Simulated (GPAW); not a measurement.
## A 7-layer slab of Au(111) in an electric field

Aim: the dipole that a field along the normal induces in a 7-layer slab of Au(111).

Calculated with GPAW 26.7.0; GPAW, PAW setups; slab in vacuum, relaxation, in the first sound run; inputs show where later runs differ.

This is a report of a sequence of runs, with most program output left out.

## Step 1: The starting structure

The cell holds 7 atoms: 7 Au. Its edges and angles: a = 2.885 Å, b = 2.885 Å, c = 32.134 Å, α = 90.0°, β = 90.0°, γ = 60.0°. Vacuum lies along c.

## Step 2: Relaxation

The atoms are relaxed first, since the surface dipole, and with it the work function, follows the positions of the outer layers. The lowest 3 atoms are held at bulk positions and keep their forces.

Input file run.py:

```python
import json
import numpy as np
from ase import Atoms
from ase.constraints import FixAtoms
from ase.optimize import BFGS
from gpaw import GPAW, PW

slab = Atoms(
    ['Au', 'Au', 'Au', 'Au', 'Au', 'Au', 'Au'],
    positions=[
        [0.00000, 0.00000, 9.00000],
        [1.44250, 0.83283, 11.35559],
        [2.88500, 1.66565, 13.71118],
        [0.00000, 0.00000, 16.06677],
        [1.44250, 0.83283, 18.42236],
        [2.88500, 1.66565, 20.77795],
        [0.00000, 0.00000, 23.13353]],
    cell=[[2.885, 0.0, 0.0], [1.4425, 2.49848, 0.0], [0.0, 0.0, 32.13353]],
    pbc=[True, True, False])

slab.calc = GPAW(mode=PW(400), xc='PBE', kpts={'size': (13, 13, 1), 'gamma': True},
                 occupations={'name': 'fermi-dirac', 'width': 0.1}, nbands='160%',
                 convergence={'density': 1e-05}, maxiter=200,
                 poissonsolver={'dipolelayer': 'xy'},
                 symmetry={'tolerance': 1e-3, 'extra_ids': [1, 1, 1, 0, 0, 0, 0]}, txt='slab.txt')
result = {}
slab.set_constraint(FixAtoms([0, 1, 2]))
path = []
opt = BFGS(slab, maxstep=0.2)
opt.attach(lambda: path.append((slab.get_potential_energy(), slab.positions.tolist(), slab.get_forces().tolist())))
result['relaxed'] = bool(opt.run(fmax=0.03, steps=40))
result['path'] = path
energy = slab.get_potential_energy()
fermi = slab.calc.get_fermi_level()
v = slab.calc.get_electrostatic_potential().mean((0, 1)) - fermi
n = slab.calc.get_pseudo_density().mean((0, 1))
L = slab.cell[2, 2]
z = np.arange(len(v)) * L / len(v)
low, high = slab.positions[:, 2].min(), slab.positions[:, 2].max()
below, above = np.interp([low - 6.8, high + 6.8], z, v)
slopes = [np.interp(x, z, np.gradient(v, z)) for x in (low - 6.8, high + 6.8)]
eps = np.array([[slab.calc.get_eigenvalues(k, s) for k in range(len(slab.calc.get_ibz_k_points()))]
                for s in range(slab.calc.get_number_of_spins())]) - fermi
top, bottom = eps[eps < 0].max(), eps[eps > 0].min()
dipole = slab.get_dipole_moment()[2]
print(f'energy {energy:.4f} eV, Fermi level {fermi:.4f} eV, dipole {dipole:.5f} e A')
print(f'potential 6.8 A off the faces, from the Fermi level: lower {below:.4f} eV, upper {above:.4f} eV')
print(f'slope of the potential there: lower {slopes[0]:.5f}, upper {slopes[1]:.5f} eV/A')
print(f'nearest levels on the mesh: {top:.4f} and {bottom:.4f} eV')
print('magnetic moment', round(slab.get_magnetic_moment(), 3))
result.update(energy=energy, fermi=fermi, dipole=dipole, below=below, above=above, slopes=slopes, edges=[top, bottom],
              z=z.tolist(), v=v.tolist(), n=n.tolist(), positions=slab.positions.tolist(),
              forces=slab.get_forces(apply_constraint=False).tolist(), moments=slab.get_magnetic_moments().tolist())
json.dump(result, open('result.json', 'w'))
```

Launch:

```console
> OMP_NUM_THREADS=1 OPENBLAS_NUM_THREADS=1 python run.py
```

The job ended after 45 min (1 thread of Arm Neoverse V2, shared host; peak memory 0.29 GiB).

Relaxation path:

| step | energy less that of the first step (eV) | largest force (eV/Å) |
| --- | --- | --- |
| 1 | 0.0000 | 0.5928 |
| 2 | -0.0050 | 0.5485 |
| 3 | -0.0372 | 0.4165 |
| 4 | -0.0439 | 0.4851 |
| 5 | -0.0547 | 0.5061 |
| 6 | -0.0643 | 0.4397 |
| 7 | -0.0748 | 0.3174 |
| 8 | -0.0853 | 0.4192 |
| 9 | -0.0963 | 0.4591 |
| 10 | -0.1038 | 0.4278 |
| 11 | -0.1100 | 0.3553 |
| 12 | -0.1237 | 0.2497 |
| 13 | -0.1340 | 0.2677 |
| 14 | -0.1367 | 0.2440 |
| 15 | -0.1386 | 0.1928 |
| 16 | -0.1401 | 0.1198 |
| 17 | -0.1413 | 0.0397 |
| 18 | -0.1418 | 0.0157 |

The atoms that moved most (Å):

| atom | dx | dy | dz | length |
| --- | --- | --- | --- | --- |
| Au7 | 0.000 | 0.000 | 0.559 | 0.559 |
| Au6 | 0.000 | 0.000 | 0.383 | 0.383 |
| Au5 | 0.000 | 0.000 | 0.268 | 0.268 |
| Au4 | 0.000 | 0.000 | 0.136 | 0.136 |

The relaxed structure:

```
Au
1.0
     2.88500    0.00000    0.00000
     1.44250    2.49848    0.00000
     0.00000    0.00000   32.13353
Au
7
Cartesian
  0.0000 0.0000 9.0000
  1.4425 0.8328 11.3556
  2.8850 1.6657 13.7112
  0.0000 0.0000 16.2027
  1.4425 0.8328 18.6903
  2.8850 1.6657 21.1605
  0.0000 0.0000 23.6921
```

Numbers from this step:

- dipole along the normal: -0.005163 e·Å
- levels nearest the Fermi level on the mesh: -0.09046, 0.1946 eV from the Fermi level
- upper work function: 5.255 eV
- lower work function: 5.137 eV

The electrostatic potential energy of an electron (without an applied field's), less the Fermi level, planar mean oscillates, so the rows of the table below give means over windows of 2.46 Å about each position, cut where the curve ends. Its maxima inside the range that stand out by 2 % of the span (Å: eV): 10.2: 0.388, 12.5: 0.296, 15.0: 1.18, 17.5: 1.23, 19.9: 1.18, 22.4: 1.59. Its minima: 9.0: -23.3, 11.4: -23.6, 13.7: -23.6, 16.2: -23.4, 18.6: -23.3, 21.2: -23.2, 23.7: -23.2.

Electrostatic potential energy of an electron (without an applied field's), less the Fermi level, planar mean against z; means over each step:

| z (Å) | electrostatic potential energy of an electron (without an applied field's), less the Fermi level, planar mean (eV) |
| --- | --- |
| 1.23 | 5.14 |
| 3.69 | 5.14 |
| 6.15 | 5.03 |
| 8.61 | -8.33 |
| 11.07 | -9.63 |
| 13.53 | -9.55 |
| 15.99 | -9.24 |
| 18.45 | -9.25 |
| 20.91 | -9.17 |
| 23.37 | -8.80 |
| 25.83 | 4.49 |
| 28.29 | 5.25 |
| 30.75 | 5.25 |

The pseudo valence density, planar mean oscillates, so the rows of the table below give means over windows of 2.46 Å about each position, cut where the curve ends. Its maxima inside the range that stand out by 2 % of the span (Å: e/Å³): 9.0: 1.27, 11.4: 1.28, 13.7: 1.28, 16.3: 1.25, 18.6: 1.27, 21.2: 1.27, 23.8: 1.24. Its minima: 10.3: 0.254, 12.6: 0.258, 15.0: 0.203, 17.4: 0.210, 19.9: 0.208, 22.5: 0.192.

The pseudo valence density, planar mean by z; means over each step:

z (Å), pseudo valence density, planar mean (e/Å³) and a bar:
```
     3.69       0.00 
     6.15       0.00 
     8.61       0.58 ###########################
    11.07       0.63 ##############################
    13.53       0.63 ##############################
    15.99       0.62 #############################
    18.45       0.62 #############################
    20.91       0.62 #############################
    23.37       0.61 #############################
    25.83       0.04 ##
    28.29       0.00
```

The relaxation lowered the energy of the cell by 0.142 eV (energies extrapolated to zero smearing; the optimiser's log prints free energies). The largest force left on a free atom is 0.016 eV/Å.

## Step 3: The slab's potential

With the geometry fixed, the planar mean of the potential gives the vacuum level on each side.

This step: GPAW, PAW setups; slab in vacuum (GPAW 26.7.0).

Edit run.py of step 2 so:

```diff
@@ -3,4 +3,2 @@
 from ase import Atoms
-from ase.constraints import FixAtoms
-from ase.optimize import BFGS
 from gpaw import GPAW, PW
@@ -13,6 +11,6 @@
         [2.88500, 1.66565, 13.71118],
-        [0.00000, 0.00000, 16.06677],
-        [1.44250, 0.83283, 18.42236],
-        [2.88500, 1.66565, 20.77795],
-        [0.00000, 0.00000, 23.13353]],
+        [-0.00000, -0.00000, 16.20266],
+        [1.44250, 0.83283, 18.69028],
+        [2.88500, 1.66565, 21.16055],
+        [-0.00000, -0.00000, 23.69207]],
     cell=[[2.885, 0.0, 0.0], [1.4425, 2.49848, 0.0], [0.0, 0.0, 32.13353]],
@@ -24,10 +22,4 @@
                  poissonsolver={'dipolelayer': 'xy'},
-                 symmetry={'tolerance': 1e-3, 'extra_ids': [1, 1, 1, 0, 0, 0, 0]}, txt='slab.txt')
+                 symmetry={'tolerance': 1e-3}, txt='slab.txt')
 result = {}
-slab.set_constraint(FixAtoms([0, 1, 2]))
-path = []
-opt = BFGS(slab, maxstep=0.2)
-opt.attach(lambda: path.append((slab.get_potential_energy(), slab.positions.tolist(), slab.get_forces().tolist())))
-result['relaxed'] = bool(opt.run(fmax=0.03, steps=40))
-result['path'] = path
 energy = slab.get_potential_energy()
```

Elapsed: 5.5 min, on 1 thread; peak memory 0.28 GiB.

This step gave:

```yaml
dipole_along_the_normal: -0.005011 e·Å
```

The electrostatic potential energy of an electron (without an applied field's), less the Fermi level, planar mean oscillates, so the rows of the table below give means over windows of 2.46 Å about each position, cut where the curve ends. Its maxima inside the range that stand out by 2 % of the span (Å: eV): 10.2: 0.388, 12.5: 0.296, 15.0: 1.18, 17.5: 1.23, 19.9: 1.18, 22.4: 1.59. Its minima: 9.0: -23.3, 11.4: -23.6, 13.7: -23.6, 16.2: -23.4, 18.6: -23.3, 21.2: -23.2, 23.7: -23.2.

Table of electrostatic potential energy of an electron (without an applied field's), less the Fermi level, planar mean by z; means over each step:

(Unchanged from step 2.)

The pseudo valence density, planar mean oscillates, so the rows of the table below give means over windows of 2.46 Å about each position, cut where the curve ends. Its maxima inside the range that stand out by 2 % of the span (Å: e/Å³): 9.0: 1.27, 11.4: 1.28, 13.7: 1.28, 16.3: 1.25, 18.6: 1.27, 21.2: 1.27, 23.8: 1.24. Its minima: 10.3: 0.254, 12.6: 0.258, 15.0: 0.203, 17.4: 0.210, 19.9: 0.208, 22.5: 0.192.

The pseudo valence density, planar mean by z; means over each step:

| z (Å) | pseudo valence density, planar mean (e/Å³) |
| --- | --- |
| 3.69 | 5.2e-6 |
| 6.15 | 0.00477 |
| 8.61 | 0.576 |
| 11.07 | 0.633 |
| 13.53 | 0.629 |
| 15.99 | 0.617 |
| 18.45 | 0.618 |
| 20.91 | 0.618 |
| 23.37 | 0.609 |
| 25.83 | 0.0377 |
| 28.29 | 3.4e-5 |

Force by atom:

| atom | x (eV/Å) | y (eV/Å) | z (eV/Å) | size |
| --- | --- | --- | --- | --- |
| Au1 | 0.000 | 0.000 | -0.583 | 0.583 |
| Au2 | 0.000 | 0.000 | 0.092 | 0.092 |
| Au3 | 0.000 | 0.000 | 0.494 | 0.494 |
| Au4 | 0.000 | 0.000 | -0.004 | 0.004 |
| Au5 | 0.000 | 0.000 | 0.005 | 0.005 |
| Au6 | 0.000 | 0.000 | 0.012 | 0.012 |
| Au7 | 0.000 | 0.000 | -0.015 | 0.015 |

The potential is flat to 3.1e-5 eV/Å where it is read, so the vacuum is wide enough.

## Step 4: In a field

A uniform field along the normal polarises the slab; the atoms stay fixed, so this is the electronic response alone.

Edit run.py of step 3 so:

```diff
@@ -4,2 +4,3 @@
 from gpaw import GPAW, PW
+from gpaw.external import ConstantElectricField
 
@@ -22,2 +23,3 @@
                  poissonsolver={'dipolelayer': 'xy'},
+                 external=ConstantElectricField(-0.2, [0, 0, 1]),
                  symmetry={'tolerance': 1e-3}, txt='slab.txt')
```

Elapsed: 19 min, on 1 thread; peak memory 0.68 GiB.

Numbers from this step:

| Item | Value |
| --- | --- |
| dipole along the normal | -0.1457 e·Å |
| levels nearest the Fermi level on the mesh | -0.09078, 0.1950 eV from the Fermi level |
| potential below the slab, the applied field's own ramp left out | 3.423 eV from the Fermi level |
| potential above the slab, the applied field's own ramp left out | 7.082 eV from the Fermi level |

The electrostatic potential energy of an electron (without an applied field's), less the Fermi level, planar mean oscillates, so the rows of the table below give means over windows of 2.46 Å about each position, cut where the curve ends. Its maxima inside the range that stand out by 2 % of the span (Å: eV): 10.2: -0.787, 12.5: -0.410, 15.0: 0.970, 17.5: 1.51, 19.9: 1.95, 22.5: 2.86, 29.7: 7.08. Its minima: 9.0: -24.8, 11.4: -24.6, 13.7: -24.1, 16.2: -23.4, 18.6: -22.8, 21.2: -22.2, 23.7: -21.7.

Electrostatic potential energy of an electron (without an applied field's), less the Fermi level, planar mean against z; means over each step:

z (Å), electrostatic potential energy of an electron (without an applied field's), less the Fermi level, planar mean (eV) and a bar from the least value:
```
     1.23        3.6 ########################
     3.69        3.4 ########################
     6.15        3.3 ########################
     8.61       -9.8 #
    11.07      -10.6 
    13.53      -10.1 #
    15.99       -9.3 ##
    18.45       -8.8 ###
    20.91       -8.2 ####
    23.37       -7.3 ######
    25.83        6.3 #############################
    28.29        7.1 ##############################
    30.75        7.0 ##############################
```

Force by atom:

| atom | x (eV/Å) | y (eV/Å) | z (eV/Å) | size |
| --- | --- | --- | --- | --- |
| Au1 | 0.000 | 0.000 | -0.579 | 0.579 |
| Au2 | 0.000 | 0.000 | 0.089 | 0.089 |
| Au3 | 0.000 | 0.000 | 0.492 | 0.492 |
| Au4 | 0.000 | 0.000 | -0.003 | 0.003 |
| Au5 | 0.000 | 0.000 | 0.003 | 0.003 |
| Au6 | 0.000 | 0.000 | 0.010 | 0.010 |
| Au7 | 0.000 | 0.000 | -0.011 | 0.011 |

The dipole is now -0.146 e Å, against -0.0050 in the run without a field.

## Step 5: Field on

Edit run.py of step 4 so:

```diff
@@ -23,3 +23,3 @@
                  poissonsolver={'dipolelayer': 'xy'},
-                 external=ConstantElectricField(-0.2, [0, 0, 1]),
+                 external=ConstantElectricField(-0.1, [0, 0, 1]),
                  symmetry={'tolerance': 1e-3}, txt='slab.txt')
```

Elapsed: 30 min, on 1 thread; peak memory 0.68 GiB.

Numbers from this step:

```yaml
dipole_along_the_normal: -0.07518 e·Å
levels_nearest_the_fermi_level_on_the_mesh: -0.09063, 0.1949 eV from the Fermi level
potential_below_the_slab_the_applied_field_s_own_ramp_left_out: 4.280 eV from the Fermi level
potential_above_the_slab_the_applied_field_s_own_ramp_left_out: 6.167 eV from the Fermi level
```

The electrostatic potential energy of an electron (without an applied field's), less the Fermi level, planar mean oscillates, so the rows of the table below give means over windows of 2.46 Å about each position, cut where the curve ends. Its maxima inside the range that stand out by 2 % of the span (Å: eV): 10.2: -0.199, 12.5: -0.0565, 15.0: 1.08, 17.5: 1.37, 19.9: 1.57, 22.4: 2.22, 30.1: 6.17. Its minima: 9.0: -24.0, 11.4: -24.1, 13.7: -23.9, 16.2: -23.4, 18.6: -23.1, 21.2: -22.7, 23.7: -22.4.

The electrostatic potential energy of an electron (without an applied field's), less the Fermi level, planar mean by z; means over each step:

z (Å), electrostatic potential energy of an electron (without an applied field's), less the Fermi level, planar mean (eV) and a bar from the least value:
```
     1.23        4.4 ###########################
     3.69        4.3 ###########################
     6.15        4.2 ##########################
     8.61       -9.1 ##
    11.07      -10.1 
    13.53       -9.8 #
    15.99       -9.2 ##
    18.45       -9.0 ##
    20.91       -8.7 ###
    23.37       -8.1 ####
    25.83        5.4 #############################
    28.29        6.2 ##############################
    30.75        6.1 ##############################
```

Force by atom:

| atom | x (eV/Å) | y (eV/Å) | z (eV/Å) | size |
| --- | --- | --- | --- | --- |
| Au1 | 0.000 | 0.000 | -0.581 | 0.581 |
| Au2 | 0.000 | 0.000 | 0.090 | 0.090 |
| Au3 | 0.000 | 0.000 | 0.493 | 0.493 |
| Au4 | 0.000 | 0.000 | -0.004 | 0.004 |
| Au5 | 0.000 | 0.000 | 0.004 | 0.004 |
| Au6 | 0.000 | 0.000 | 0.010 | 0.010 |
| Au7 | 0.000 | 0.000 | -0.015 | 0.015 |

The dipole is now -0.0752 e Å, against -0.0050 in the run without a field.

## Step 6: Field on

Edit run.py of step 5 so:

```diff
@@ -23,3 +23,3 @@
                  poissonsolver={'dipolelayer': 'xy'},
-                 external=ConstantElectricField(-0.1, [0, 0, 1]),
+                 external=ConstantElectricField(-0.05, [0, 0, 1]),
                  symmetry={'tolerance': 1e-3}, txt='slab.txt')
```

The job ended after 26 min (1 thread; peak memory 0.69 GiB).

## Step 7: Field on

Edit run.py of step 6 so:

```diff
@@ -23,3 +23,3 @@
                  poissonsolver={'dipolelayer': 'xy'},
-                 external=ConstantElectricField(-0.05, [0, 0, 1]),
+                 external=ConstantElectricField(0.05, [0, 0, 1]),
                  symmetry={'tolerance': 1e-3}, txt='slab.txt')
```

Elapsed: 19 min, on 1 thread; peak memory 0.68 GiB.

[end of part 1 of 2]

[Logs are printed without paths, hosts, clocks, repeated set-up lines and the standing remarks that a program may print on its own settings, such as how far it seeks lower states.]

[Hosts, paths, dates, database ids (printed as entryN), source tags and the programs' standing remarks are cut or masked in the printed files.]
